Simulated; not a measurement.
## Simulated STM of Rh(110)-(3x1)-Ag surface alloy

What would an STM show on Rh(110)-(3x1)-Ag surface alloy at several biases?

Program: an electronic-structure code. Level of theory: plane-wave DFT, PBE, built-in PAW, in the first sound run; inputs show where later runs differ. Results are calculated unless marked as measured.

### 1. The starting structure

The cell holds 15 atoms: 14 Rh and 1 Ag. Cell: a = 3.800 Å, b = 8.061 Å, c = 22.722 Å, α = 90.0°, β = 90.0°, γ = 90.0°. Vacuum lies along c.

### 2. Relaxation

The structure is relaxed first, because levels and dipoles at a surface follow the positions of the outer atoms.

input.yaml

```yaml
crystal:
  lattice:
    - [3.8, 0.0, 0.0]
    - [0.0, 8.0610173055, 0.0]
    - [0.0, 0.0, 22.722011537]
  atoms:
    - { symbol: Rh, position: [0.0, 0.0, 0.3740865982] }
    - { symbol: Rh, position: [0.0, 0.33333333, 0.3740865982] }
    - { symbol: Rh, position: [0.0, 0.66666667, 0.3740865982] }
    - { symbol: Rh, position: [0.5, 0.16666667, 0.4332144127] }
    - { symbol: Rh, position: [0.5, 0.5, 0.4332144127] }
    - { symbol: Rh, position: [0.5, 0.83333333, 0.4332144127] }
    - { symbol: Rh, position: [0.0, 0.0, 0.4923422273] }
    - { symbol: Rh, position: [0.0, 0.33333333, 0.4923422273] }
    - { symbol: Rh, position: [0.0, 0.66666667, 0.4923422273] }
    - { symbol: Rh, position: [0.5, 0.16666667, 0.5514700418] }
    - { symbol: Rh, position: [0.5, 0.5, 0.5514700418] }
    - { symbol: Rh, position: [0.5, 0.83333333, 0.5514700418] }
    - { symbol: Rh, position: [0.0, 0.0, 0.6105978564] }
    - { symbol: Rh, position: [0.0, 0.33333333, 0.6105978564] }
    - { symbol: Ag, position: [0.0, 0.66666667, 0.6259134018] }
kpoints:
  mp_grid: { grid: [7, 4, 1] }
hamiltonian:
  xc: pbe
scf:
  occupations: { method: fermi_dirac, width: 0.1 }
  convergence: { dr2_threshold: 1.0e-08 }
efield:
  axis: 3
  dipole_correction: true
  ramp_position: 0.97
  ramp_width: 0.06
relax:
  f_tol: 0.015
  max_steps: 90
  constraints: [{ sites: [0, 1, 2, 3, 4, 5] }]
output:
  write_potential: true
  write_density: true
  volumetric_format: npy
```

The run is started by

```bash
> dft run input.yaml --threads 4 --pin off --max-ram 6144MiB --backend cpu --events-out ev --progress --plain --runs-dir out
```

Numbers of over 12 decimals in the logs are rounded to 6 here.

The program printed:

```text
Engine: dft, x86_64-unknown-linux-gnu
Pseudopotentials: kind: paw
Pseudopotential: Rh, paw, valence charge 17, recommended cutoff 420 eV (normal), Rh.paw
Pseudopotential: Ag, paw, valence charge 19, recommended cutoff 420 eV (normal), Ag.paw
Functional definition: PBE
  parameter kappa = 0.804
  parameter beta = 0.066725
  exchange = pbe_x(kappa = kappa, mu = beta*pi^2/3)
  correlation = pbe_c(beta = beta)
Crystal: 15 atoms, lattice volume = 696.018 Å³
Basis set: ecut = 420 eV, 13669 PW (Γ), exchange–correlation on 54×108×320 points (8 copies of the dense FFT grid, shifted against one another)
Bands: 155, of which v1, the nominal top of the filled ones, is band 129 counted from 1 (128 counted from 0)
Symmetry: 4 space group operations
Space group: Pmm2 (ITA 25), of the structure as read, at distance tolerance 8.9e-5 Å
k-points: 12 of 28
Non-local potential: Rh, projectors of the file, l = 0: 3, l = 1: 2, l = 2: 2, l = 3: 1
Non-local potential: Ag, projectors of the file, l = 0: 3, l = 1: 2, l = 2: 2, l = 3: 1
PAW form: soft (Blöchl's): semilocal exchange-correlation on the pseudo side does not see the compensation charge
PAW one-centre angular grid: Rh, 590 points (default); XC on 64 Gauss nodes
PAW one-centre angular grid: Ag, 590 points (default); XC on 64 Gauss nodes
Initial density: superposition of atomic densities (neutral atoms: chi_scale 0, normalization atom), corrected by the library's trained network
Initial wavefunctions: pseudopotential atomic-orbital guess
Functional: x = pbe(κ = 0.804, μ = 0.219515), c = pbe(β = 0.066725)
SCF iter   1: F=—  HF=-97222.058648 eV  |F-HF|=—  |Δ(HF+E_count)|=         —  Δρ=7.84e-3  dr2=1.93e0  ethr=1.77e-3  p=0.027 e·Å  D=7.10e-3 V/Å  ΔV_dip=-0.16 eV  dr2_dipole=5.35e-1  V_vac-E_F(+/−)=4.28/4.44 eV  ⟨swp⟩=7.8  Hψ=7860  notcnv=0  defer=29
efield: sawtooth ramp at fractional position 0.9700 (set: `efield.ramp_position`, or a place that a band, a saddle search or an elastic batch's reference lends), width 0.0600; the density the first Hamiltonian is built on has a dipole p = 0.027 e·Å; the dipole correction subtracts the counter field D = 7.10e-3 V/Å, which shifts the + side's vacuum level by -0.16 eV against the − side's; the planar-averaged density in the ramp window peaks in size at 2.1e-5 e/Å³
preconditioner: auto → LDOS  [metal: Δε(μ)=0.016 eV  Ē_g=5.194 eV  σ=0.100 eV  W_gap=0.04  n_scr=150 (ndim 8)  ℏωp=16.5 eV  f_vac=0.623  D(μ)=28.53/eV (n_scr^D=246)  β→1.0]
SCF iter   2: F=—  HF=-97222.034465 eV  |F-HF|=—  |Δ(HF+E_count)|=   2.42e-2  Δρ=3.35e-3  dr2=6.82e-2  ethr=7.51e-4  p=0.000 e·Å  D=1.01e-4 V/Å  ΔV_dip=-0.00 eV  dr2_dipole=1.89e-3  V_vac-E_F(+/−)=4.54/4.54 eV  ⟨swp⟩=2.4  Hψ=2266  notcnv=0  defer=54
SCF iter   3: F=—  HF=-97222.035405 eV  |F-HF|=—  |Δ(HF+E_count)|=   9.40e-4  Δρ=1.94e-3  dr2=2.85e-2  ethr=2.65e-5  p=0.005 e·Å  D=1.29e-3 V/Å  ΔV_dip=-0.03 eV  dr2_dipole=2.95e-3  V_vac-E_F(+/−)=4.49/4.52 eV  ⟨swp⟩=3.0  Hψ=4232  notcnv=0  defer=54
SCF iter   4: F=—  HF=-97222.032128 eV  |F-HF|=—  |Δ(HF+E_count)|=   3.28e-3  Δρ=7.08e-4  dr2=5.03e-3  ethr=1.11e-5  p=0.004 e·Å  D=9.78e-4 V/Å  ΔV_dip=-0.02 eV  dr2_dipole=9.10e-4  V_vac-E_F(+/−)=4.50/4.53 eV  ⟨swp⟩=2.3  Hψ=2596  notcnv=0  defer=54
SCF iter   5: F=—  HF=-97222.032034 eV  |F-HF|=—  |Δ(HF+E_count)|=   9.43e-5  Δρ=2.03e-4  dr2=5.21e-4  ethr=1.96e-6  p=0.003 e·Å  D=7.01e-4 V/Å  ΔV_dip=-0.02 eV  dr2_dipole=2.46e-5  V_vac-E_F(+/−)=4.51/4.52 eV  ⟨swp⟩=1.2  Hψ=1900  notcnv=0  defer=54
SCF iter   6: F=—  HF=-97222.032010 eV  |F-HF|=—  |Δ(HF+E_count)|=   2.45e-5  Δρ=6.78e-5  dr2=5.25e-5  ethr=2.03e-7  p=0.002 e·Å  D=6.45e-4 V/Å  ΔV_dip=-0.01 eV  dr2_dipole=1.15e-7  V_vac-E_F(+/−)=4.51/4.53 eV  ⟨swp⟩=2.0  Hψ=2658  notcnv=0  defer=54
SCF iter   7: F=—  HF=-97222.031637 eV  |F-HF|=—  |Δ(HF+E_count)|=   3.72e-4  Δρ=2.18e-5  dr2=5.52e-6  ethr=2.04e-8  p=0.002 e·Å  D=6.25e-4 V/Å  ΔV_dip=-0.01 eV  dr2_dipole=7.02e-8  V_vac-E_F(+/−)=4.51/4.53 eV  ⟨swp⟩=2.2  Hψ=2826  notcnv=0  defer=54
SCF iter   8: F=—  HF=-97222.031152 eV  |F-HF|=—  |Δ(HF+E_count)|=   4.85e-4  Δρ=6.45e-6  dr2=6.47e-7  ethr=2.15e-9  p=0.002 e·Å  D=6.22e-4 V/Å  ΔV_dip=-0.01 eV  dr2_dipole=1.53e-9  V_vac-E_F(+/−)=4.51/4.53 eV  ⟨swp⟩=2.2  Hψ=2734  notcnv=0  defer=54
SCF iter   9: F=—  HF=-97222.031153 eV  |F-HF|=—  |Δ(HF+E_count)|=   9.64e-7  Δρ=2.75e-6  dr2=7.81e-8  ethr=2.52e-10  p=0.002 e·Å  D=6.18e-4 V/Å  ΔV_dip=-0.01 eV  dr2_dipole=4.75e-13  V_vac-E_F(+/−)=4.51/4.53 eV  ⟨swp⟩=2.0  Hψ=2692  notcnv=0  defer=54
SCF iter  10: F=—  HF=-97222.031154 eV  |F-HF|=—  |Δ(HF+E_count)|=   2.92e-7  Δρ=9.98e-7  dr2=1.49e-8  ethr=3.89e-12  p=0.002 e·Å  D=6.18e-4 V/Å  ΔV_dip=-0.01 eV  dr2_dipole=1.18e-9  V_vac-E_F(+/−)=4.51/4.53 eV  ⟨swp⟩=9.7  Hψ=12843  notcnv=0
SCF iter  11: F=-97222.031154 eV  HF=-97222.031154 eV  |F-HF|=1.21e-8  |Δ(HF+E_count)|=   5.98e-8  Δρ=3.24e-7  dr2=1.22e-9  ethr=3.89e-12  p=0.002 e·Å  D=6.18e-4 V/Å  ΔV_dip=-0.01 eV  dr2_dipole=1.71e-12  V_vac-E_F(+/−)=4.51/4.53 eV  ⟨swp⟩=8.5  Hψ=11610  notcnv=0
SCF 1 converged in 11 iterations: F = -97222.031154 eV  dr2 = 1.22e-9
  greatest PAW one-centre occupation: 1.000 electrons in one spin orbital (limit 2), on the Ag atom at site 14 (counted from 0), in its partial waves of l = 0
relax step   1: F+E_penalty+E_count = -97222.03115358 eV  Δ(F+E_penalty+E_count) = +0.000e0 eV  max|allowed force component| = 1.028e0 eV/Å  Δτ_max = 0.0000 Å  (11 SCF iters, accepted)
Initial density: handed on by an earlier stage of this run
Initial wavefunctions: those handed on with the density
iter 1 solved again at ethr=2.63e-3 eV; its pass at ethr=3.10e-3 eV (dr2=6.75e0 eV) is discarded
SCF iter   1: F=—  HF=-97222.306893 eV  |F-HF|=—  |Δ(HF+E_count)|=         —  Δρ=1.58e-2  dr2=6.01e0  ethr=2.63e-3  p=0.002 e·Å  D=6.18e-4 V/Å  ΔV_dip=-0.01 eV  dr2_dipole=1.25e0  V_vac-E_F(+/−)=4.48/4.50 eV  ⟨swp⟩=1.0  Hψ=6206  notcnv=0  defer=53
efield: sawtooth ramp at fractional position 0.9700 (set: `efield.ramp_position`, or a place that a band, a saddle search or an elastic batch's reference lends), width 0.0600; the density the first Hamiltonian is built on has a dipole p = 0.002 e·Å; the dipole correction subtracts the counter field D = 6.18e-4 V/Å, which shifts the + side's vacuum level by -0.01 eV against the − side's; the planar-averaged density in the ramp window peaks in size at 6.9e-6 e/Å³
preconditioner: auto → LDOS  [metal: Δε(μ)=0.000 eV  Ē_g=5.284 eV  σ=0.100 eV  W_gap=0.00  n_scr=150 (ndim 8)  ℏωp=16.5 eV  f_vac=0.629  D(μ)=27.92/eV (n_scr^D=238)  β→1.0]
[...]
relax step   4: F+E_penalty+E_count = -97222.20707479 eV  Δ(F+E_penalty+E_count) = -2.181e-3 eV  max|allowed force component| = 5.358e-2 eV/Å  Δτ_max = 0.0145 Å  (9 SCF iters, accepted)
SCF iter   1: F=—  HF=-97222.208269 eV  |F-HF|=—  |Δ(HF+E_count)|=         —  Δρ=2.77e-4  dr2=2.97e-4  ethr=1.25e-6  p=-0.004 e·Å  D=-9.14e-4 V/Å  ΔV_dip=0.02 eV  dr2_dipole=2.96e-5  V_vac-E_F(+/−)=4.52/4.50 eV  ⟨swp⟩=2.0  Hψ=3308  notcnv=0  defer=59
efield: sawtooth ramp at fractional position 0.9700 (set: `efield.ramp_position`, or a place that a band, a saddle search or an elastic batch's reference lends), width 0.0600; the density the first Hamiltonian is built on has a dipole p = -0.004 e·Å; the dipole correction subtracts the counter field D = -9.14e-4 V/Å, which shifts the + side's vacuum level by +0.02 eV against the − side's; the planar-averaged density in the ramp window peaks in size at 5.8e-6 e/Å³
preconditioner: auto → LDOS  [metal: Δε(μ)=0.006 eV  Ē_g=5.250 eV  σ=0.100 eV  W_gap=0.02  n_scr=150 (ndim 8)  ℏωp=16.5 eV  f_vac=0.626  D(μ)=28.42/eV (n_scr^D=246)  β→1.0]
SCF iter   2: F=—  HF=-97222.208269 eV  |F-HF|=—  |Δ(HF+E_count)|=   3.13e-7  Δρ=1.18e-4  dr2=8.43e-5  ethr=1.16e-7  p=-0.003 e·Å  D=-7.58e-4 V/Å  ΔV_dip=0.02 eV  dr2_dipole=1.12e-5  V_vac-E_F(+/−)=4.51/4.50 eV  ⟨swp⟩=2.2  Hψ=3535  notcnv=0  defer=59
SCF iter   3: F=—  HF=-97222.207947 eV  |F-HF|=—  |Δ(HF+E_count)|=   3.23e-4  Δρ=4.09e-5  dr2=1.49e-5  ethr=3.28e-8  p=-0.003 e·Å  D=-8.82e-4 V/Å  ΔV_dip=0.02 eV  dr2_dipole=8.32e-8  V_vac-E_F(+/−)=4.52/4.50 eV  ⟨swp⟩=2.1  Hψ=3189  notcnv=0  defer=59
SCF iter   4: F=—  HF=-97222.207411 eV  |F-HF|=—  |Δ(HF+E_count)|=   5.36e-4  Δρ=1.22e-5  dr2=1.33e-6  ethr=5.80e-9  p=-0.003 e·Å  D=-8.37e-4 V/Å  ΔV_dip=0.02 eV  dr2_dipole=2.52e-8  V_vac-E_F(+/−)=4.52/4.50 eV  ⟨swp⟩=2.9  Hψ=3310  notcnv=0  defer=59
SCF iter   5: F=—  HF=-97222.207411 eV  |F-HF|=—  |Δ(HF+E_count)|=   1.81e-7  Δρ=5.00e-6  dr2=3.44e-7  ethr=5.16e-10  p=-0.003 e·Å  D=-8.36e-4 V/Å  ΔV_dip=0.02 eV  dr2_dipole=2.51e-10  V_vac-E_F(+/−)=4.52/4.50 eV  ⟨swp⟩=2.0  Hψ=2715  notcnv=0  defer=59
SCF iter   6: F=—  HF=-97222.207411 eV  |F-HF|=—  |Δ(HF+E_count)|=   3.35e-7  Δρ=2.30e-6  dr2=6.91e-8  ethr=1.34e-10  p=-0.003 e·Å  D=-8.33e-4 V/Å  ΔV_dip=0.02 eV  dr2_dipole=1.69e-9  V_vac-E_F(+/−)=4.52/4.50 eV  ⟨swp⟩=2.3  Hψ=2656  notcnv=0  defer=59
SCF iter   7: F=—  HF=-97222.207412 eV  |F-HF|=—  |Δ(HF+E_count)|=   1.10e-7  Δρ=8.91e-7  dr2=1.01e-8  ethr=2.69e-11  p=-0.003 e·Å  D=-8.30e-4 V/Å  ΔV_dip=0.02 eV  dr2_dipole=3.68e-10  V_vac-E_F(+/−)=4.52/4.50 eV  ⟨swp⟩=2.0  Hψ=2443  notcnv=0  defer=59
SCF iter   8: F=-97222.207412 eV  HF=-97222.207412 eV  |F-HF|=1.17e-8  |Δ(HF+E_count)|=   3.96e-8  Δρ=2.80e-7  dr2=1.06e-9  ethr=3.89e-12  p=-0.003 e·Å  D=-8.30e-4 V/Å  ΔV_dip=0.02 eV  dr2_dipole=1.59e-10  V_vac-E_F(+/−)=4.52/4.50 eV  ⟨swp⟩=8.3  Hψ=11140  notcnv=0
SCF 5 converged in 8 iterations: F = -97222.207412 eV  dr2 = 1.06e-9
relax step   5: F+E_penalty+E_count = -97222.20741159 eV  Δ(F+E_penalty+E_count) = -3.368e-4 eV  max|allowed force component| = 5.566e-3 eV/Å  Δτ_max = 0.0042 Å  (8 SCF iters, accepted)
NSCF: frozen V_eff on 12 k-points
the band table was solved once a step of the walk had ended and its energy, with any forces and stress, was formed, with the checks that follow a solve (8692 applications of the Hamiltonian). They found nothing against the state; the energy, forces and stress were not computed again (output.eigenvalues in the input reference)
WARN: The output density's exchange-correlation potential varies sharply where the density is thin. Do not read a vacuum level from v_tot or v_xc, or from such a field of the output density. On a cell that repeats whose density bears no net charge and no dipole along the vacuum's axis use v_es (v_loc + v_h of the components); under efield.dipole_correction with no amplitude use v_es + v_field, which holds any externa [...]
SCF converged after 8 iterations
Free energy (F): -97222.207412 eV
Harris-Foulkes:  -97222.207412 eV  (|F-HF|=1.17e-8)
Internal energy: -97221.289538 eV  (E = F + TS)
E sigma→0 (E₀):  -97221.748475 eV
Entropy (-TS):   -0.917874 eV (-61.192 meV/atom)
Fermi energy:    3.440810 eV
Dipole field:    D = -0.000821 V/Å  (p = -0.003159 e·Å, saw-weighted, corrected)
Work function:   Φ+ = 4.5155 eV   Φ− = 4.4968 eV
Levels:          The Fermi level and band energies are counted from a zero that moves with the ramp; work functions are not
--- Per-component energies (eV) ---
  E_band       = -6094.399951
  E_kinetic    = 8540.586846
  E_local      = -389465.439912  (includes V_loc(G=0)·N_el)
  E_nonlocal   = 5064.042776
  E_hartree    = 189049.545840
  E_xc         = -3276.375846
  E_vxc        = -4113.695841  (∫ρ·V_xc dr)
  E_paw        = -54126.405054  (= ΣΔE_a)
  E_vpaw       = -4218.964122  (= ΣTr[D̂ρ^β])
  E_aug_tail   = 0.012356  (compensation charges beyond the density's cutoff)
  E_efield     = 0.000001  (sawtooth field / dipole correction)
  E_vefield    = -0.029849  (∫n·V_field dr)
  E_ewald      = 146992.743454
  E_smearing   = -0.917874  (= −TS)
  E_closure    = -0.000000  (closes the sum)
  Σ components = -97222.207412   (vs F -97222.207412, Δ=0.00e0)
--- Forces (eV/Å), atoms counted from 1 ---
  atom   1  Rh     0.00000000     0.03052003     0.75225496
  atom   2  Rh     0.00000000    -0.03052003     0.75225496
  atom   3  Rh     0.00000000     0.00000000     0.82318038
  atom   4  Rh    -0.00000000     0.00000000    -0.63829816
  atom   5  Rh    -0.00000000     0.08942780    -0.84442037
  atom   6  Rh    -0.00000000    -0.08942780    -0.84442037
  atom   7  Rh     0.00000000    -0.00512264    -0.00032634
  atom   8  Rh    -0.00000000     0.00512264    -0.00032634
  atom   9  Rh     0.00000000     0.00000000     0.00142845
  atom  10  Rh    -0.00000000     0.00000000    -0.00037417
  atom  11  Rh    -0.00000000    -0.00404697    -0.00174437
  atom  12  Rh     0.00000000     0.00404697    -0.00174437
  atom  13  Rh    -0.00000000     0.00556637     0.00122917
  atom  14  Rh     0.00000000    -0.00556637     0.00122917
  atom  15  Ag     0.00000000     0.00000000     0.00006154
  max |Σ_I F_I| component: 1.59e-5 eV/Å
--- Band table (eV; the first three rows and the last of 12) ---
  k-point 0: bands = [... 125 lower, 3.3244, 3.3466, 3.4787, 3.5281, 3.6256, 3.6517, 3.6941, 3.7014, ... 22 higher]
  k-point 1: bands = [... 125 lower, 3.2508, 3.3633, 3.4423, 3.4758, 3.5068, 3.6366, 3.6426, 3.8452, ... 22 higher]
  k-point 2: bands = [... 125 lower, 3.1745, 3.3839, 3.3867, 3.4131, 3.4539, 3.5877, 3.7606, 3.7921, ... 22 higher]
  k-point 11: bands = [... 125 lower, 3.0688, 3.3705, 3.3789, 3.4360, 3.5184, 3.5649, 3.6682, 3.7428, ... 22 higher]
--- Relaxed structure (5 steps of the walk, 5 accepted, 0 SCFs on fresh bases) ---
  F+E_penalty+E_count = -97222.20741159 eV   max|allowed force component| = 5.566e-3 eV/Å
  atoms:
    - { symbol: Rh, position: [0.0, 1.666666671340522e-9, 0.374087] }
    - { symbol: Rh, position: [0.0, 0.333333, 0.374087] }
    - { symbol: Rh, position: [0.0, 0.666667, 0.374087] }
    - { symbol: Rh, position: [0.500000, 0.166667, 0.4332144127] }
    - { symbol: Rh, position: [0.500000, 0.500000, 0.4332144127] }
    - { symbol: Rh, position: [0.500000, 0.833333, 0.4332144127] }
    - { symbol: Rh, position: [-1.2308617650758766e-18, -0.00108735, 0.491106] }
    - { symbol: Rh, position: [-1.2308617650758737e-18, 0.334421, 0.491106] }
    - { symbol: Rh, position: [-1.0703507423222468e-18, 0.666667, 0.491267] }
    - { symbol: Rh, position: [0.500000, 0.166667, 0.555181] }
    - { symbol: Rh, position: [0.500000, 0.500402, 0.552484] }
    - { symbol: Rh, position: [0.500000, 0.832932, 0.552484] }
    - { symbol: Rh, position: [-3.999428614555868e-18, 0.00601144, 0.606581] }
    - { symbol: Rh, position: [-3.999428614555861e-18, 0.327322, 0.606581] }
    - { symbol: Ag, position: [-3.1297323304576683e-18, 0.666667, 0.622770] }
```

It took 2 min on 4 threads of Intel Xeon Platinum 8375C at 2.90GHz (Ice Lake), shared host; peak memory 2.6 GiB.

Relaxation path:

| step | energy less that of the first step (eV) | largest force component (eV/Å) |
| --- | --- | --- |
| 1 | 0.0000 | 1.0278 |
| 2 | -0.1273 | 0.5976 |
| 3 | -0.1737 | 0.1306 |
| 4 | -0.1759 | 0.0536 |
| 5 | -0.1763 | 0.0056 |

Forces are held to the 4 operations that the run works with; a distortion that breaks them can't arise in this run.

The atoms that moved most (Å):

| atom | dx | dy | dz | length |
| --- | --- | --- | --- | --- |
| Rh13 | 0.000 | 0.048 | -0.091 | 0.103 |
| Rh14 | 0.000 | -0.048 | -0.091 | 0.103 |
| Rh10 | 0.000 | 0.000 | 0.084 | 0.084 |
| Ag15 | 0.000 | 0.000 | -0.071 | 0.071 |
| Rh8 | 0.000 | 0.009 | -0.028 | 0.029 |
| Rh7 | 0.000 | -0.009 | -0.028 | 0.029 |
| Rh9 | 0.000 | 0.000 | -0.024 | 0.024 |
| Rh11 | 0.000 | 0.003 | 0.023 | 0.023 |

Final coordinates:

```cif
data_structure
_symmetry_space_group_name_H-M 'P 1'
_symmetry_Int_Tables_number 1
_cell_length_a 3.8000
_cell_length_b 8.0610
_cell_length_c 22.7220
_cell_angle_alpha 90.000
_cell_angle_beta 90.000
_cell_angle_gamma 90.000
_cell_volume 696.02
loop_
_atom_site_label
_atom_site_type_symbol
_atom_site_fract_x
_atom_site_fract_y
_atom_site_fract_z
_atom_site_occupancy
Rh1 Rh 0.00000 0.00000 0.37409 1
Rh2 Rh 0.00000 0.33333 0.37409 1
Rh3 Rh 0.00000 0.66667 0.37409 1
Rh4 Rh 0.50000 0.16667 0.43321 1
Rh5 Rh 0.50000 0.50000 0.43321 1
Rh6 Rh 0.50000 0.83333 0.43321 1
Rh7 Rh 0.00000 0.99891 0.49111 1
Rh8 Rh 0.00000 0.33442 0.49111 1
Rh9 Rh 0.00000 0.66667 0.49127 1
Rh10 Rh 0.50000 0.16667 0.55518 1
Rh11 Rh 0.50000 0.50040 0.55248 1
Rh12 Rh 0.50000 0.83293 0.55248 1
Rh13 Rh 0.00000 0.00601 0.60658 1
Rh14 Rh 0.00000 0.32732 0.60658 1
Ag15 Ag 0.00000 0.66667 0.62277 1
```

This step gave:

```yaml
energy_at_zero_smearing: -97221.7485 eV
work_function_upper_face: 4.515 eV
dipole_along_the_normal: -0.003159 e·Å
```

The relaxation took 5 steps and lowered the energy by 0.18 eV; the largest force on the free atoms ends at 0.0056 eV/Å.

The work function of the upper face is 4.52 eV.

[end of part 1 of 3]

[Logs are printed without paths, hosts, clocks, repeated set-up lines and the standing remarks that a program may print on its own settings, such as how far it seeks lower states.]

[Hosts, paths, dates, database ids (printed as entryN), source tags and the programs' standing remarks are cut or masked in the printed files.]
